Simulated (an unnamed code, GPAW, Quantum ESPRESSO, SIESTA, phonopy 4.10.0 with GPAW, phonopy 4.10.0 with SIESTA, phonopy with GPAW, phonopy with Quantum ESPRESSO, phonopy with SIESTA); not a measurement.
# Be3Al (Pm-3m): zone-centre modes from displaced atoms, part 2 of 2

Is this structure of Be3Al (Pm-3m) stable at the zone centre, and do the programs agree?

Quantum ESPRESSO 7.5; DFT PBE, plane waves, GBRV ultrasoft pseudopotentials (first level; the others are named where they enter).

So far, highest optical zone-centre mode (no LO-TO term) (cm⁻¹): step 5 (force constants by phonopy, Quantum ESPRESSO PBE (own cell)) 450.

The structure was built from a prototype and need not be the compound's stable phase.

### 7. Force constants by phonopy, GPAW PBE

Level of this step: DFT PBE, scalar-relativistic, plane waves, GPAW PAW setups (phonopy 4.10.0 with GPAW).

File phonons.py:

```python
import numpy as np
import phonopy

ph = phonopy.load('phonopy_disp.yaml', produce_fc=False, is_nac=False)
f = np.load('forces.npy')
ph.forces = f - f.mean(axis=1, keepdims=True)
ph.produce_force_constants()
ph.symmetrize_force_constants()
ph.run_qpoints([[0, 0, 0]])
print('THz', np.round(ph.qpoints.frequencies[0], 3))
ph.set_irreps([0, 0, 0], degeneracy_tolerance=0.05)
ph.show_irreps()
```

Run with:

```sh
python phonons.py
```

Output:

```text
THz [-0.     0.     0.     7.287  7.287  7.287 13.331 13.331 13.331 13.61
 13.61  13.61 ]

-------------------------------
  Irreducible representations
-------------------------------
q-point: [0. 0. 0.]
Point group: m-3m
Point group at q-point: m-3m

Original rotation matrices:

     1         2         3         4         5         6
 --------  --------  --------  --------  --------  --------
  1  0  0  -1  0  0   0 -1  0   0  1  0  -1  0  0   1  0  0
  0  1  0   0 -1  0   1  0  0  -1  0  0   0 -1  0   0  1  0
  0  0  1   0  0 -1   0  0  1   0  0 -1   0  0  1   0  0 -1

     7         8         9        10        11        12
 --------  --------  --------  --------  --------  --------
  0  1  0   0 -1  0   1  0  0  -1  0  0   0 -1  0   0  1  0
 -1  0  0   1  0  0   0 -1  0   0  1  0  -1  0  0   1  0  0
  0  0  1   0  0 -1   0  0 -1   0  0  1   0  0 -1   0  0  1

    13        14        15        16        17        18
 --------  --------  --------  --------  --------  --------
 -1  0  0   1  0  0   0  1  0   0 -1  0   0  0  1   0  0 -1
  0  1  0   0 -1  0   1  0  0  -1  0  0   1  0  0  -1  0  0
  0  0 -1   0  0  1   0  0 -1   0  0  1   0  1  0   0 -1  0

    19        20        21        22        23        24
 --------  --------  --------  --------  --------  --------
  0  0  1   0  0 -1   0  0  1   0  0 -1   0  0  1   0  0 -1
  0 -1  0   0  1  0  -1  0  0   1  0  0   0  1  0   0 -1  0
  1  0  0  -1  0  0   0 -1  0   0  1  0  -1  0  0   1  0  0

    25        26        27        28        29        30
 --------  --------  --------  --------  --------  --------
  0  0 -1   0  0  1   0  0 -1   0  0  1   0  0 -1   0  0  1
  1  0  0  -1  0  0   0 -1  0   0  1  0  -1  0  0   1  0  0
  0 -1  0   0  1  0  -1  0  0   1  0  0   0  1  0   0 -1  0

    31        32        33        34        35        36
 --------  --------  --------  --------  --------  --------
  0  0 -1   0  0  1   0  1  0   0 -1  0   1  0  0  -1  0  0
[...]
37        38        39        40        41        42
 --------  --------  --------  --------  --------  --------
[...]
43        44        45        46        47        48
 --------  --------  --------  --------  --------  --------
[...]
Transformation matrix:

 1.000  0.000  0.000
 0.000  1.000  0.000
 0.000  0.000  1.000

Rotation matrices after transformation matrix:

     E         i        C4        S4       C4^2       sgh
 --------  --------  --------  --------  --------  --------
[...]
C4        S4       C4^2       sgh       C2        sgd
 --------  --------  --------  --------  --------  --------
[...]
C4^2       sgh       C2        sgd       C3        S6
 --------  --------  --------  --------  --------  --------
[...]
C2        sgd       C3        S6        C4        S4
 --------  --------  --------  --------  --------  --------
[...]
C3        S6        C2        sgd       C3        S6
 --------  --------  --------  --------  --------  --------
[...]
C4        S4        C3        S6        C4        S4
 --------  --------  --------  --------  --------  --------
[...]
0  1  0   0 -1  0   0  0  1   0  0 -1   0  0  1   0  0 -1
  1  0  0  -1  0  0   1  0  0  -1  0  0   0 -1  0   0  1  0

    C3        S6        C2        sgd       C3        S6
 --------  --------  --------  --------  --------  --------
  0 -1  0   0  1  0  -1  0  0   1  0  0   0 -1  0   0  1  0
  0  0  1   0  0 -1   0  0  1   0  0 -1   0  0 -1   0  0  1
 -1  0  0   1  0  0   0  1  0   0 -1  0   1  0  0  -1  0  0

    C2        sgd       C3        S6        C4        S4
 --------  --------  --------  --------  --------  --------
 -1  0  0   1  0  0   0  1  0   0 -1  0   1  0  0  -1  0  0
  0  0 -1   0  0  1   0  0 -1   0  0  1   0  0 -1   0  0  1
  0 -1  0   0  1  0  -1  0  0   1  0  0   0  1  0   0 -1  0

Character table:

  1 (   0.000): T1u
    ( 3,   0.0) ( 3, 180.0) ( 1,   0.0) ( 1, 180.0) ( 1, 180.0) ( 1,   0.0)
    ( 1,   0.0) ( 1, 180.0) ( 1, 180.0) ( 1,   0.0) ( 1, 180.0) ( 1,   0.0)
    ( 1, 180.0) ( 1,   0.0) ( 1, 180.0) ( 1,   0.0) ( 0,   0.0) ( 0,   0.0)
    ( 1, 180.0) ( 1,   0.0) ( 0,   0.0) ( 0,   0.0) ( 1,   0.0) ( 1, 180.0)
    ( 0,   0.0) ( 0,   0.0) ( 1, 180.0) ( 1,   0.0) ( 0,   0.0) ( 0,   0.0)
    ( 1,   0.0) ( 1, 180.0) ( 0,   0.0) ( 0,   0.0) ( 1,   0.0) ( 1, 180.0)
    ( 0,   0.0) ( 0,   0.0) ( 1, 180.0) ( 1,   0.0) ( 0,   0.0) ( 0,   0.0)
    ( 1, 180.0) ( 1,   0.0) ( 0,   0.0) ( 0,   0.0) ( 1,   0.0) ( 1, 180.0)

  4 (   7.287): T1u
    ( 3,   0.0) ( 3, 180.0) ( 1,   0.0) ( 1, 180.0) ( 1, 180.0) ( 1,   0.0)
    ( 1,   0.0) ( 1, 180.0) ( 1, 180.0) ( 1,   0.0) ( 1, 180.0) ( 1,   0.0)
    ( 1, 180.0) ( 1,   0.0) ( 1, 180.0) ( 1,   0.0) ( 0,   0.0) ( 0,   0.0)
    ( 1, 180.0) ( 1,   0.0) ( 0,   0.0) ( 0,   0.0) ( 1,   0.0) ( 1, 180.0)
    ( 0,   0.0) ( 0,   0.0) ( 1, 180.0) ( 1,   0.0) ( 0,   0.0) ( 0,   0.0)
    ( 1,   0.0) ( 1, 180.0) ( 0,   0.0) ( 0,   0.0) ( 1,   0.0) ( 1, 180.0)
    ( 0,   0.0) ( 0,   0.0) ( 1, 180.0) ( 1,   0.0) ( 0,   0.0) ( 0,   0.0)
    ( 1, 180.0) ( 1,   0.0) ( 0,   0.0) ( 0,   0.0) ( 1,   0.0) ( 1, 180.0)

  7 (  13.331): T2u
[...]
10 (  13.610): T1u
    ( 3,   0.0) ( 3, 180.0) ( 1,   0.0) ( 1, 180.0) ( 1, 180.0) ( 1,   0.0)
    ( 1,   0.0) ( 1, 180.0) ( 1, 180.0) ( 1,   0.0) ( 1, 180.0) ( 1,   0.0)
    ( 1, 180.0) ( 1,   0.0) ( 1, 180.0) ( 1,   0.0) ( 0,   0.0) ( 0,   0.0)
    ( 1, 180.0) ( 1,   0.0) ( 0,   0.0) ( 0,   0.0) ( 1,   0.0) ( 1, 180.0)
    ( 0,   0.0) ( 0,   0.0) ( 1, 180.0) ( 1,   0.0) ( 0,   0.0) ( 0,   0.0)
    ( 1,   0.0) ( 1, 180.0) ( 0,   0.0) ( 0,   0.0) ( 1,   0.0) ( 1, 180.0)
    ( 0,   0.0) ( 0,   0.0) ( 1, 180.0) ( 1,   0.0) ( 0,   0.0) ( 0,   0.0)
    ( 1, 180.0) ( 1,   0.0) ( 0,   0.0) ( 0,   0.0) ( 1,   0.0) ( 1, 180.0)
```

Numbers from this step:

* highest optical zone-centre mode (no LO-TO term): 454.0 cm⁻¹
* lowest optical zone-centre mode: 243.1 cm⁻¹

No LO-TO term; unit eigenvectors of the mass-weighted matrix. Modes at Γ, with each element's share of the kinetic energy:

```
mode  frequency (cm⁻¹)  symmetry  Al %  Be %
   1               0.0       T1u    50    50
   2               0.0       T1u    50    50
   3               0.0       T1u    50    50
   4             243.1       T1u     9    91
   5             243.1       T1u     9    91
   6             243.1       T1u     9    91
   7             444.7       T2u     0   100
   8             444.7       T2u     0   100
   9             444.7       T2u     0   100
  10             454.0       T1u    41    59
  11             454.0       T1u    41    59
  12             454.0       T1u    41    59
```

The highest optical mode goes from 450 cm⁻¹ in the first level to 454 cm⁻¹ in the same cell.

### 8. The two compared: Quantum ESPRESSO PBE GBRV ultrasoft 45 (own cell) and GPAW PBE 650

Both runs label their modes, so like is set beside like.

Worked out from the results:

```
root-mean-square difference : 2.77 cm⁻¹
largest difference          : 3.7 cm⁻¹
```

Optical modes, paired by symmetry label. Frequencies side by side, by row:

```
q (reciprocal lattice)  mode  Quantum ESPRESSO PBE GBRV ultrasoft 45 (own cell) (cm⁻¹)  GPAW PBE 650 (cm⁻¹)
                 0 0 0     4                                                       246                243.1
                 0 0 0     5                                                       246                243.1
                 0 0 0     6                                                       246                243.1
                 0 0 0     7                                                     445.7                444.7
                 0 0 0     8                                                     445.7                444.7
                 0 0 0     9                                                     445.7                444.7
                 0 0 0    10                                                     450.3                  454
                 0 0 0    11                                                     450.3                  454
                 0 0 0    12                                                     450.3                  454
```

The largest difference on the solved modes is 3.7 cm⁻¹, 0.82 % of the first level's highest frequency, on a mode that goes from 450 to 454 cm⁻¹.

### 9. Forces on displaced atoms, SIESTA PBE SZP

Strictly confined atomic orbitals (SZP) keep the basis small; forces then carry an error of the basis and a ripple from the real-space grid.

This step: DFT PBE, numerical atomic orbitals (SZP), PseudoDojo norm-conserving pseudopotentials converted to PSML (SIESTA 5.4.2).

File forces.py:

```python
import os
import numpy as np
from ase.io import read, write
from ase.units import Rydberg
from ase.calculators.siesta import Siesta
from ase.calculators.siesta.parameters import Species
from glob import glob

def calculator(label):
    return Siesta(label='siesta', directory=label, command='mpirun -n 4 siesta < PREFIX.fdf > PREFIX.out', xc='PBE', basis_set='SZP',
                  energy_shift=0.02 * Rydberg, mesh_cutoff=800 * Rydberg, spin='non-polarized', pseudo_path=os.path.abspath('pseudo'), symlink_pseudos=True,
                  species=[Species(symbol=e, basis_set='SZP', pseudopotential=e + '.psml') for e in ['Al', 'Be']],
                  fdf_arguments={'kgrid.MonkhorstPack': ['12 0 0 0.0', '0 12 0 0.0', '0 0 12 0.0'], 'SCF.DM.Tolerance': 1e-6, 'MaxSCFIterations': 200, 'SCF.MustConverge': True,
                                 'ElectronicTemperature': '0.1 eV', 'SCF.Mixer.Weight': 0.2, 'SCF.Mixer.History': 8, 'Diag.ParallelOverK': True, 'PAO.Polarization.NonPerturbative': True,
                                 'Grid.CellSampling': ['0.5 0.5 0.0', '0.5 0.0 0.5', '0.0 0.5 0.5']})

forces = []
for name in sorted(glob('POSCAR-*')):
    atoms = read(name, format='vasp')
    atoms.calc = calculator(name.replace('POSCAR', 'disp'))
    forces.append(atoms.get_forces())
    print(name, 'energy', round(atoms.get_potential_energy(), 6), 'eV  largest force', round(float(abs(forces[-1]).max()), 5), 'eV/A', flush=True)
np.save('forces.npy', np.array(forces))
```

File POSCAR:

```
Al Be
 1.0000000000000000
     3.4815562000000000    0.0000000000000000    0.0000000000000000
     0.0000000000000000    3.4815562000000000    0.0000000000000000
     0.0000000000000000    0.0000000000000000    3.4815562000000000
 Al  Be 
   1   3
Direct
  0.0000000000000000  0.0000000000000000  0.0000000000000000
  0.0000000000000000  0.5000000000000000  0.5000000000000000
  0.5000000000000000  0.0000000000000000  0.5000000000000000
  0.5000000000000000  0.5000000000000000  0.0000000000000000
```

File displace.py:

```python
import phonopy
from phonopy.interface.calculator import read_crystal_structure, write_supercells_with_displacements

cell, info = read_crystal_structure('POSCAR', interface_mode='vasp')
ph = phonopy.Phonopy(cell, supercell_matrix=[1, 1, 1], primitive_matrix='P')
ph.generate_displacements(distance=0.02)
write_supercells_with_displacements('vasp', ph.supercell, ph.supercells_with_displacements)
ph.save('phonopy_disp.yaml')
print(len(ph.supercells_with_displacements), 'displaced supercells of', len(ph.supercell), 'atoms')
```

Run with:

```sh
python displace.py
python forces.py
```

Output:

```text
POSCAR-001 energy -1198.402612 eV  largest force 0.19062 eV/A
POSCAR-002 energy -1198.403689 eV  largest force 0.08681 eV/A
```

Hardware: 4 MPI ranks of Arm Neoverse V2, shared host.

Worked out from the results:

```
net force left over, by displaced cell : 1.00e-5, 4.00e-5 eV/Å
```

The largest force components lie between 0.087 and 0.19 eV/Å.

### 10. From forces to phonons, SIESTA PBE SZP

phonons.py is that of step 7.

Run with:

```sh
python phonons.py
```

Output:

```text
THz [-0.    -0.     0.     7.837  7.837  7.837 13.796 13.796 13.796 14.875
 14.875 14.875]

-------------------------------
  Irreducible representations
-------------------------------
q-point: [0. 0. 0.]
Point group: m-3m
Point group at q-point: m-3m

Original rotation matrices:

     1         2         3         4         5         6
 --------  --------  --------  --------  --------  --------
  1  0  0  -1  0  0   0 -1  0   0  1  0  -1  0  0   1  0  0
  0  1  0   0 -1  0   1  0  0  -1  0  0   0 -1  0   0  1  0
  0  0  1   0  0 -1   0  0  1   0  0 -1   0  0  1   0  0 -1

     7         8         9        10        11        12
 --------  --------  --------  --------  --------  --------
[...]
13        14        15        16        17        18
 --------  --------  --------  --------  --------  --------
[...]
37        38        39        40        41        42
[...]
43        44        45        46        47        48
[...]
Transformation matrix:

 1.000  0.000  0.000
 0.000  1.000  0.000
 0.000  0.000  1.000
[...]
C4^2       sgh       C2        sgd       C3        S6
[...]
C2        sgd       C3        S6        C4        S4
[...]
C3        S6        C2        sgd       C3        S6
[...]
C4        S4        C3        S6        C4        S4
[...]
C3        S6        C2        sgd       C3        S6
 --------  --------  --------  --------  --------  --------
[...]
C2        sgd       C3        S6        C4        S4
 --------  --------  --------  --------  --------  --------
[...]
0  0 -1   0  0  1   0  0 -1   0  0  1   0  0 -1   0  0  1
  0 -1  0   0  1  0  -1  0  0   1  0  0   0  1  0   0 -1  0

Character table:

  1 (  -0.000): T1u
    ( 3,   0.0) ( 3, 180.0) ( 1,   0.0) ( 1, 180.0) ( 1, 180.0) ( 1,   0.0)
    ( 1,   0.0) ( 1, 180.0) ( 1, 180.0) ( 1,   0.0) ( 1, 180.0) ( 1,   0.0)
    ( 1, 180.0) ( 1,   0.0) ( 1, 180.0) ( 1,   0.0) ( 0,   0.0) ( 0,   0.0)
[...]
4 (   7.837): T1u
[...]
7 (  13.796): T2u
[...]
10 (  14.875): T1u
[...]
( 0,   0.0) ( 0,   0.0) ( 1, 180.0) ( 1,   0.0) ( 0,   0.0) ( 0,   0.0)
    ( 1, 180.0) ( 1,   0.0) ( 0,   0.0) ( 0,   0.0) ( 1,   0.0) ( 1, 180.0)
```

Numbers from this step:

| Item | Value |
| --- | --- |
| highest optical zone-centre mode (no LO-TO term) | 496.2 cm⁻¹ |
| lowest optical zone-centre mode | 261.4 cm⁻¹ |

No LO-TO term; unit eigenvectors of the mass-weighted matrix. The modes at Γ (shares of kinetic energy by element, %):

```
mode  frequency (cm⁻¹)  symmetry  Al %  Be %
   1               0.0       T1u    50    50
   2               0.0       T1u    50    50
   3               0.0       T1u    50    50
   4             261.4       T1u    15    85
   5             261.4       T1u    15    85
   6             261.4       T1u    15    85
   7             460.2       T2u     0   100
   8             460.2       T2u     0   100
   9             460.2       T2u     0   100
  10             496.2       T1u    35    65
  11             496.2       T1u    35    65
  12             496.2       T1u    35    65
```

The highest optical mode goes from 450 cm⁻¹ in the first level to 496 cm⁻¹ in the same cell.

### 11. Side by side: Quantum ESPRESSO PBE GBRV ultrasoft 45 (own cell) and SIESTA PBE SZP

Worked out from the results:

| Quantity | Value |
| --- | --- |
| root-mean-square difference | 29.18 cm⁻¹ |
| largest difference | 45.88 cm⁻¹ |

Optical modes, paired by symmetry label. Frequencies side by side, by row:

```
q (reciprocal lattice)  mode  Quantum ESPRESSO PBE GBRV ultrasoft 45 (own cell) (cm⁻¹)  SIESTA PBE SZP (cm⁻¹)
                 0 0 0     4                                                       246                  261.4
                 0 0 0     5                                                       246                  261.4
                 0 0 0     6                                                       246                  261.4
                 0 0 0     7                                                     445.7                  460.2
                 0 0 0     8                                                     445.7                  460.2
                 0 0 0     9                                                     445.7                  460.2
                 0 0 0    10                                                     450.3                  496.2
                 0 0 0    11                                                     450.3                  496.2
                 0 0 0    12                                                     450.3                  496.2
```

The largest difference on the solved modes is 45.9 cm⁻¹, 10 % of the first level's highest frequency, on a mode that goes from 450 to 496 cm⁻¹.

### 12. The ladder

Results are set side by side.

Optical modes at the zone centre, no LO-TO term. Levels:

```
                                            level  volume (Å³/atom)  highest (cm⁻¹)  median (cm⁻¹)  lowest optical (cm⁻¹)  imaginary modes
Quantum ESPRESSO PBE GBRV ultrasoft 45 (own cell)             10.55           450.3          445.7                    246                0
                                     GPAW PBE 650             10.55             454          444.7                  243.1                0
                                   SIESTA PBE SZP             10.55           496.2          460.2                  261.4                0
```

The highest mode spans 450.3 to 496.2 cm⁻¹ over the rows.

### 13. Outcome

| Quantity | Value |
| --- | --- |
| space group after relaxation | Pm-3m |
| highest and lowest optical mode, Quantum ESPRESSO PBE GBRV ultrasoft 45 (own cell) | 450 and 246 cm⁻¹ |
| highest and lowest optical mode, GPAW PBE 650 | 454 and 243 cm⁻¹ |
| highest and lowest optical mode, SIESTA PBE SZP | 496 and 261 cm⁻¹ |
| highest optical zone-centre mode (no LO-TO term) (first level) | 450.3 cm⁻¹ |

In words: With Quantum ESPRESSO PBE the optical modes of Be3Al at the zone centre run from 246 to 450 cm⁻¹, so it is stable at Γ. In the first level's cell, GPAW PBE 650 misses Quantum ESPRESSO PBE GBRV ultrasoft 45 by 0.62 %, and SIESTA PBE SZP, the farthest, misses it by 6.5 % of its highest frequency (root mean square). GPAW PBE 650 and SIESTA PBE SZP stand 6.2 % apart by the same measure. No row of the table has an imaginary mode at the zone centre; other wavevectors were not solved. These are harmonic frequencies at zero temperature: anharmonic shifts and linewidths and thermal expansion are left out. In a metal the frequencies hang on the k mesh and the smearing, most of all near Kohn anomalies. The runs are without spin polarisation, although the cell has an odd electron count or an open d or f shell, so a magnetic state was not tested. The structure is a hypothetical one, built on a prototype. The electrons are smeared by 0.1 eV in the forces, which acts like an electron temperature; in a metal or semimetal, modes can move by several per cent with it and with the k mesh.

[Host names and launcher messages were left out of these logs when they were recorded.]

[Logs are printed without paths, hosts, clocks, repeated set-up lines and the standing remarks that a program may print on its own settings, such as how far it seeks lower states.]

[Hosts, paths, dates, database ids (printed as entryN), source tags and the programs' standing remarks are cut or masked in the printed files.]
